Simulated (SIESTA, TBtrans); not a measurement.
# Green-function transport: 9 atomic layers of GaAs(001), As-terminated, between Pt(100) leads (relaxed at zero bias, lead layers held)

A study of how the conductance of 9 atomic layers of GaAs(001), As-terminated, between Pt(100) leads (relaxed at zero bias, lead layers held) changes with the level of theory. The current runs along the third cell vector; the first and last atoms are layers of the leads.

Calculated with SIESTA 5.4.2 and TBtrans 5.4.2; PBE, numerical atomic orbitals (DZP), PseudoDojo norm-conserving files converted to PSML; other levels are named step by step, in the first sound run; inputs show where later runs differ.

**1. The starting structure**

The cell holds 35 atoms: 26 Pt, 5 As and 4 Ga. Cell: a = 3.970 Å, b = 3.970 Å, c = 39.015 Å, α = 90.0°, β = 90.0°, γ = 90.0°. Regions: left electrode layer, 8 atoms (8 Pt); scattering region, 19 atoms (10 Pt, 5 As and 4 Ga); right electrode layer, 8 atoms (8 Pt). The structure's axis is c.

**2. Relaxing the channel**

The cell was put together by a script, and a conductance hangs on how the channel binds, so the channel relaxes first, in a cell of fixed length. The input lists the atoms that are held; the electrode layers are among them, since they must match the electrode run.

RELAX.fdf

```
SystemLabel RELAX
NumberOfAtoms 35
NumberOfSpecies 3
%block ChemicalSpeciesLabel
  1 78 Pt
  2 33 As
  3 31 Ga
%endblock ChemicalSpeciesLabel
LatticeConstant 1.0 Ang
%block LatticeVectors
  3.970000 0.000000 0.000000
  0.000000 3.970000 0.000000
  0.000000 0.000000 39.014639
%endblock LatticeVectors
AtomicCoordinatesFormat Ang
%block AtomicCoordinatesAndAtomicSpecies
  0.000000 0.000000 0.992500 1
  1.985000 1.985000 0.992500 1
  1.985000 0.000000 2.977500 1
  0.000000 1.985000 2.977500 1
  0.000000 0.000000 4.962500 1
  1.985000 1.985000 4.962500 1
  1.985000 0.000000 6.947500 1
  0.000000 1.985000 6.947500 1
  0.000000 0.000000 8.932500 1
  1.985000 1.985000 8.932500 1
  1.985000 0.000000 10.917500 1
  0.000000 1.985000 10.917500 1
  0.000000 0.000000 12.642804 2
  1.985000 0.000000 14.110808 3
  1.985000 1.985000 15.578812 2
  0.000000 1.985000 17.046816 3
  0.000000 0.000000 18.514819 2
  1.985000 0.000000 19.982823 3
  1.985000 1.985000 21.450827 2
  0.000000 1.985000 22.918830 3
  0.000000 0.000000 24.386834 2
  1.985000 0.000000 26.112139 1
  0.000000 1.985000 26.112139 1
  0.000000 0.000000 28.097139 1
  1.985000 1.985000 28.097139 1
  1.985000 0.000000 30.082139 1
  0.000000 1.985000 30.082139 1
  0.000000 0.000000 32.067139 1
  1.985000 1.985000 32.067139 1
  1.985000 0.000000 34.052139 1
  0.000000 1.985000 34.052139 1
  0.000000 0.000000 36.037139 1
  1.985000 1.985000 36.037139 1
  1.985000 0.000000 38.022139 1
  0.000000 1.985000 38.022139 1
%endblock AtomicCoordinatesAndAtomicSpecies
XC.Functional GGA
XC.Authors PBE
PAO.BasisSize DZP
PAO.EnergyShift 0.01 Ry
PAO.SplitNorm 0.15
Mesh.Cutoff 200 Ry
ElectronicTemperature 1200 K
Spin non-polarized
MaxSCFIterations 100
SCF.MustConverge false
SCF.DM.Tolerance 0.001
SCF.H.Tolerance 0.01 eV
SCF.Mixer.Method Pulay
SCF.Mixer.Weight 0.1
SCF.Mixer.History 8
WriteMullikenPop 1
%block kgrid.MonkhorstPack
  4 0 0 0.0
  0 4 0 0.0
  0 0 1 0.0
%endblock kgrid.MonkhorstPack
Diag.ParallelOverK true
MD.TypeOfRun Broyden
MD.Steps 14
MD.MaxForceTol 0.1 eV/Ang
MD.MaxDispl 0.15 Ang
Geometry.Must.Converge false
WriteForces true
WriteMDXmol true
%block Geometry.Constraints
  atom [1 -- 8]
  atom [28 -- 35]
%endblock Geometry.Constraints
```

Started as:

```
$ OMP_NUM_THREADS=1 mpirun -n 4 siesta RELAX.fdf > relax.out
```

Output:

```text
[set-up: chosen lines alone; mixer, timer, moment and ruler lines and repeats of a warning are left out throughout]
                           *  WELCOME TO SIESTA  *
reinit: Reading from file RELAX.fdf
reinit: System Label: RELAX
Semicore shell(s) with  8 electrons included in the valence for Pt
Semicore shell(s) with 10 electrons included in the valence for As
Semicore shell(s) with 10 electrons included in the valence for Ga
%block PAO.Basis                 # Define Basis set
# WARNING: This information might be incomplete!
Pt                    5                    # Species label, number of l-shells
 n=5   0   1                         # n, l, Nzeta
   2.496
   1.000
 n=6   0   2                         # n, l, Nzeta
   6.393      4.658
   1.000      1.000
 n=5   1   1                         # n, l, Nzeta
   2.949
   1.000
 n=6   1   1                         # n, l, Nzeta
   6.393
   1.000
 n=5   2   2                         # n, l, Nzeta
   4.859      3.270
   1.000      1.000
As                    4                    # Species label, number of l-shells
 n=4   0   2                         # n, l, Nzeta
   4.878      3.442
   1.000      1.000
 n=4   1   2                         # n, l, Nzeta
   6.330      4.543
   1.000      1.000
 n=3   2   1                         # n, l, Nzeta
   2.547
   1.000
 n=4   2   1                         # n, l, Nzeta
   6.330
   1.000
Ga                    4                    # Species label, number of l-shells
 n=4   0   2                         # n, l, Nzeta
   5.761      4.135
   1.000      1.000
 n=4   1   2                         # n, l, Nzeta
   7.969      5.866
   1.000      1.000
 n=3   2   1                         # n, l, Nzeta
   3.094
   1.000
 n=4   2   1                         # n, l, Nzeta
   7.969
   1.000
%endblock PAO.Basis
siesta: System type = bulk
initatomlists: Number of atoms, orbitals, and projectors:     35   656   994
redata: Spin configuration                          = none
redata: Mesh Cutoff                                 =   200.0000 Ry
redata: Max. number of SCF Iter                     =      100
Total number of electrons:   595.000000
siesta: k-grid: Number of k-points = 11
  [ 1 -- 8 ]
  [ 28 -- 35 ]
                        Begin Broyden opt. move =      0
Attempting to read DM from file... Failed...
InitMesh: MESH = 36 x 36 x 360 = 466560
InitMesh: Mesh cutoff (required, used) =   200.000   227.262 Ry
[...]
iscf     Eharris(eV)        E_KS(eV)     FreeEng(eV)     dDmax    Ef(eV) dHmax(eV)
   scf:    1  -105634.496256  -111954.152538  -111955.677611  1.011788  0.102369390.584739
   scf:    2  1136496.172385   280928.451645   280928.040981 53.258226 -2.997394**********
   scf:    3   -94893.803823  -111433.227488  -111433.865683 53.537259 -1.221029285.563627
   scf:    4  -110822.123975  -114242.444260  -114243.687755  0.904574 -1.608245226.900870
   scf:    5  -115265.255185  -114908.351678  -114909.765994  0.256557 -1.690143 91.946595
   scf:    6  -114380.006995  -114939.692817  -114941.082036  0.243984 -1.642299 92.027989
   scf:    7  -114957.445943  -114957.477683  -114958.874997  0.038475 -1.650401 89.588553
   scf:    8  -112467.059223  -114417.785681  -114419.034019  0.499683 -1.896449183.971244
   scf:    9  -115248.931602  -114915.851987  -114917.291141  0.158091 -2.086954 97.422825
   scf:   10  -114748.155849  -114840.315341  -114841.730447  0.071981 -2.038808118.363258
   scf:   11  -114180.800936  -114935.689644  -114937.137564  0.382650 -2.405274103.047390
   scf:   12  -115086.549861  -115108.297965  -115109.876035  0.149472 -2.482172  7.186676
[... 127 or more further cycles, with the geometry moves between them ...]
   scf:    8  -115111.077520  -115109.163251  -115110.703873  0.011129 -2.549659  7.683349
   scf:    9  -115110.734348  -115110.295402  -115111.834513  0.007274 -2.551416  1.832888
   scf:   10  -115110.257745  -115110.351844  -115111.889693  0.003776 -2.552264  1.196282
   scf:   11  -115110.243178  -115110.307663  -115111.845543  0.001465 -2.552319  2.142676
   scf:   12  -115110.371265  -115110.380238  -115111.916999  0.004196 -2.554575  0.143855
   scf:   13  -115110.380397  -115110.380751  -115111.917730  0.000434 -2.554216  0.067423
   scf:   14  -115110.380778  -115110.380779  -115111.917751  0.000200 -2.554058  0.057907
   scf:   15  -115110.380843  -115110.380834  -115111.917823  0.000125 -2.554008  0.033620
   scf:   16  -115110.380877  -115110.380862  -115111.917846  0.000159 -2.553873  0.029821
   scf:   17  -115110.380771  -115110.380832  -115111.917858  0.000342 -2.553561  0.028560
   scf:   18  -115110.380766  -115110.380825  -115111.917855  0.000117 -2.553555  0.028978
   scf:   19  -115110.380895  -115110.380871  -115111.917875  0.000087 -2.553564  0.006979
SCF Convergence by DM+H criterion
max |DM_out - DM_in|         :     0.0000865873
max |H_out - H_in|      (eV) :     0.0069787546
SCF cycle converged after 19 iterations
[...]
siesta: E_KS(eV) =          -115110.3809
[...]
Max    0.088344    constrained
[...]
outcoor: Relaxed atomic coordinates (Ang):
[...]
siesta: Final energy (eV):
siesta:  Band Struct. =  -18359.126842
siesta:       Kinetic =   43562.991705
siesta:       Hartree =  127795.793153
siesta:         Edftu =       0.000000
siesta:       Eso     =       0.000000
siesta:    Ext. field =       0.000000
siesta:         Exch. =  -21015.959842
siesta:         Corr. =   -1305.319238
siesta:     Bulk bias =       0.000000
siesta:   Exch.-corr. =  -22321.279080
siesta:  Ion-electron = -301809.350622
siesta:       Ion-ion =   37661.463972
siesta:       Ekinion =       0.000000
siesta: D3 dispersion =       0.000000
siesta:         Total = -115110.380871
siesta:         Fermi =      -2.553564
[...]
WARNING: BASIS_ENTHALPY and BASIS_HARRIS_ENTHALPY files are deprecated. They will be removed in future releases.
[...]
Job completed
Job completed
```

It took 13 min on 4 MPI ranks of Arm Neoverse V1, shared host; peak memory 1.3 GiB.

The steps of the relaxation:

```
step  energy less that of the first step (eV)
   1                                   0.0000
   2                                  -0.1535
   3                                  -0.3306
   4                                  -0.3433
   5                                  -0.3589
   6                                  -0.3620
```

The atoms that moved most (Å):

```
atom     dx     dy      dz  length
As13  0.000  0.000  -0.099   0.099
As21  0.000  0.000   0.098   0.098
Pt23  0.000  0.000   0.090   0.090
Pt11  0.000  0.000  -0.088   0.088
Pt22  0.000  0.000  -0.086   0.086
Pt12  0.000  0.000   0.085   0.085
Pt25  0.000  0.000   0.057   0.057
Pt10  0.000  0.000  -0.047   0.047
```

Final coordinates:

```xyz
35
Lattice="3.9700 0.0000 0.0000 0.0000 3.9700 0.0000 0.0000 0.0000 39.0146" Properties=species:S:1:pos:R:3 pbc="T T T"
Pt    0.0000    0.0000    0.9925
Pt    1.9850    1.9850    0.9925
Pt    1.9850    0.0000    2.9775
Pt    0.0000    1.9850    2.9775
Pt    0.0000    0.0000    4.9625
Pt    1.9850    1.9850    4.9625
Pt    1.9850    0.0000    6.9475
Pt    0.0000    1.9850    6.9475
Pt    0.0000    0.0000    8.9400
Pt    1.9850    1.9850    8.8858
Pt    1.9850    0.0000   10.8293
Pt    0.0000    1.9850   11.0024
As    0.0000    0.0000   12.5442
Ga    1.9850    0.0000   14.1473
As    1.9850    1.9850   15.6003
Ga    0.0000    1.9850   17.0674
As    0.0000    0.0000   18.5165
Ga    1.9850    0.0000   19.9644
As    1.9850    1.9850   21.4320
Ga    0.0000    1.9850   22.8818
As    0.0000    0.0000   24.4845
Pt    1.9850    0.0000   26.0259
Pt    0.0000    1.9850   26.2022
Pt    0.0000    0.0000   28.0939
Pt    1.9850    1.9850   28.1538
Pt    1.9850    0.0000   30.1113
Pt    0.0000    1.9850   30.0861
Pt    0.0000    0.0000   32.0671
Pt    1.9850    1.9850   32.0671
Pt    1.9850    0.0000   34.0521
Pt    0.0000    1.9850   34.0521
Pt    0.0000    0.0000   36.0371
Pt    1.9850    1.9850   36.0371
Pt    1.9850    0.0000   38.0221
Pt    0.0000    1.9850   38.0221
```

This step gave:

```
free energy                            : -115111.9179 eV
Fermi energy                           : -2.554 eV
orbitals                               : 656
largest force component on a free atom : 0.08834 eV/Å
geometry steps                         : 7
```

The path lists 6 of the run's 7 geometries; the energy of the last one is missing from the table. From the first geometry to the last the energy changes by -0.367 eV.

**3. One principal layer of the lead**

This step: PBE, numerical atomic orbitals (DZP), PseudoDojo norm-conserving files converted to PSML; periodic bulk run (SIESTA 5.4.2).

System of this step: principal layer of the lead. The cell holds 8 atoms: 8 Pt. Its edges and angles: a = 3.970 Å, b = 3.970 Å, c = 7.940 Å, α = 90.0°, β = 90.0°, γ = 90.0°. The structure's axis is c.

First the electrode alone: a periodic run of one principal layer, saved for the self-energies. Its Fermi level is the reference for all that follows.

ELEC.fdf

```
SystemLabel ELEC
NumberOfAtoms 8
NumberOfSpecies 3
%block ChemicalSpeciesLabel
  1 78 Pt
  2 33 As
  3 31 Ga
%endblock ChemicalSpeciesLabel
LatticeConstant 1.0 Ang
%block LatticeVectors
  3.970000 0.000000 0.000000
  0.000000 3.970000 0.000000
  0.000000 0.000000 7.940000
%endblock LatticeVectors
AtomicCoordinatesFormat Ang
%block AtomicCoordinatesAndAtomicSpecies
  0.000000 0.000000 0.992500 1
  1.985000 1.985000 0.992500 1
  1.985000 0.000000 2.977500 1
  0.000000 1.985000 2.977500 1
  0.000000 0.000000 4.962500 1
  1.985000 1.985000 4.962500 1
  1.985000 0.000000 6.947500 1
  0.000000 1.985000 6.947500 1
%endblock AtomicCoordinatesAndAtomicSpecies
XC.Functional GGA
XC.Authors PBE
PAO.BasisSize DZP
PAO.EnergyShift 0.01 Ry
PAO.SplitNorm 0.15
Mesh.Cutoff 300 Ry
ElectronicTemperature 300 K
Spin non-polarized
MaxSCFIterations 200
SCF.MustConverge true
SCF.DM.Tolerance 0.0001
SCF.H.Tolerance 0.001 eV
SCF.Mixer.Method Pulay
SCF.Mixer.Weight 0.05
SCF.Mixer.History 10
WriteMullikenPop 1
%block kgrid.MonkhorstPack
  8 0 0 0.0
  0 8 0 0.0
  0 0 12 0.0
%endblock kgrid.MonkhorstPack
Diag.ParallelOverK true
TS.HS.Save true
TS.DE.Save true
```

Started as:

```
$ OMP_NUM_THREADS=1 mpirun -n 4 siesta ELEC.fdf > periodic.lead.out
```

Output:

```text
[set-up: chosen lines alone; mixer, timer, moment and ruler lines and repeats of a warning are left out throughout]
                           *  WELCOME TO SIESTA  *
reinit: Reading from file ELEC.fdf
reinit: System Label: ELEC
Semicore shell(s) with  8 electrons included in the valence for Pt
Semicore shell(s) with 10 electrons included in the valence for As
Semicore shell(s) with 10 electrons included in the valence for Ga
%block PAO.Basis                 # Define Basis set
# WARNING: This information might be incomplete!
Pt                    5                    # Species label, number of l-shells
 n=5   0   1                         # n, l, Nzeta
   2.496
   1.000
 n=6   0   2                         # n, l, Nzeta
   6.393      4.658
   1.000      1.000
 n=5   1   1                         # n, l, Nzeta
   2.949
   1.000
 n=6   1   1                         # n, l, Nzeta
   6.393
   1.000
 n=5   2   2                         # n, l, Nzeta
   4.859      3.270
   1.000      1.000
As                    4                    # Species label, number of l-shells
 n=4   0   2                         # n, l, Nzeta
   4.878      3.442
   1.000      1.000
 n=4   1   2                         # n, l, Nzeta
   6.330      4.543
   1.000      1.000
 n=3   2   1                         # n, l, Nzeta
   2.547
   1.000
 n=4   2   1                         # n, l, Nzeta
   6.330
   1.000
Ga                    4                    # Species label, number of l-shells
 n=4   0   2                         # n, l, Nzeta
   5.761      4.135
   1.000      1.000
 n=4   1   2                         # n, l, Nzeta
   7.969      5.866
   1.000      1.000
 n=3   2   1                         # n, l, Nzeta
   3.094
   1.000
 n=4   2   1                         # n, l, Nzeta
   7.969
   1.000
%endblock PAO.Basis
siesta: System type = bulk
initatomlists: Number of atoms, orbitals, and projectors:      8   152   256
redata: Spin configuration                          = none
redata: Mesh Cutoff                                 =   300.0000 Ry
redata: Max. number of SCF Iter                     =      200
Total number of electrons:   144.000000
siesta: k-grid: Number of k-points = 424
Attempting to read DM from file... Failed...
InitMesh: MESH = 48 x 48 x 90 = 207360
InitMesh: Mesh cutoff (required, used) =   300.000   355.096 Ry
[...]
iscf     Eharris(eV)        E_KS(eV)     FreeEng(eV)     dDmax    Ef(eV) dHmax(eV)
   scf:    1   -28371.127373   -28402.120645   -28402.149347  1.024533  0.466691  9.488851
   scf:    2   -28409.007988   -28405.614736   -28405.644278  0.077536  0.211273  8.510720
   scf:    3   -28426.274392   -28419.865586   -28419.902505  0.588561 -2.044163  0.101860
   scf:    4   -28419.871325   -28419.872344   -28419.909075  0.014690 -1.982768  0.155258
   scf:    5   -28419.874592   -28419.873744   -28419.911260  0.011533 -2.054573  0.011317
   scf:    6   -28419.873745   -28419.873745   -28419.911264  0.000118 -2.055221  0.009503
   scf:    7   -28419.873738   -28419.873744   -28419.911273  0.000676 -2.060501  0.000355
mix: Pulay -- inversion failed, > SVD [rank/size] 3 / 6
   scf:    8   -28419.873744   -28419.873744   -28419.911273  0.000019 -2.060435  0.000077
SCF Convergence by DM+H criterion
max |DM_out - DM_in|         :     0.0000192685
max |H_out - H_in|      (eV) :     0.0000774599
SCF cycle converged after 8 iterations
[...]
siesta: E_KS(eV) =           -28419.8737
[...]
Max    0.005025    constrained
[...]
siesta: Final energy (eV):
siesta:  Band Struct. =   -4672.665857
siesta:       Kinetic =    8100.713363
siesta:       Hartree =    4254.473955
siesta:         Edftu =       0.000000
siesta:       Eso     =       0.000000
siesta:    Ext. field =       0.000000
siesta:         Exch. =   -4855.865259
siesta:         Corr. =    -313.940213
siesta:     Bulk bias =       0.000000
siesta:   Exch.-corr. =   -5169.805471
siesta:  Ion-electron =  -17576.542011
siesta:       Ion-ion =  -18028.713579
siesta:       Ekinion =       0.000000
siesta: D3 dispersion =       0.000000
siesta:         Total =  -28419.873744
siesta:         Fermi =      -2.060435
[...]
WARNING: BASIS_ENTHALPY and BASIS_HARRIS_ENTHALPY files are deprecated. They will be removed in future releases.
[...]
Mulliken Atomic Populations:
Atom #   charge [q] valence [e]  Species
     1     0.000000   18.000000  Pt
     2    -0.000000   18.000000  Pt
     3     0.000000   18.000000  Pt
     4    -0.000000   18.000000  Pt
     5     0.000000   18.000000  Pt
     6    -0.000000   18.000000  Pt
     7     0.000000   18.000000  Pt
     8    -0.000000   18.000000  Pt
--------------------
 Total     0.000000
[...]
Job completed
Job completed
```

Elapsed: 26 s, on 4 MPI ranks; peak memory 0.84 GiB.

Numbers from this step:

```yaml
free_energy: -28419.9113 eV
fermi_energy: -2.060 eV
orbitals: 152
largest_coupling_past_the_next_principal_layer: 0 eV
```

SIESTA lists orbital radii in bohr. The longest on the lead's atoms, 6.39 bohr, is 3.38 Å, so two such orbitals overlap up to 6.77 Å; the nearest atoms of layers two apart are 10.12 Å apart. The projectors of the pseudopotentials let the Hamiltonian reach a little farther than the overlap.

A principal layer may touch only the next one. The stored Hamiltonian has no element past the next layer.

[end of part 1 of 3]

[Logs are printed without paths, hosts, clocks, repeated set-up lines and the standing remarks that a program may print on its own settings, such as how far it seeks lower states.]

[Hosts, paths, dates, database ids (printed as entryN), source tags and the programs' standing remarks are cut or masked in the printed files.]

[The hand estimate by Mott's formula is printed only where it lies within 25 % of the full integral.]
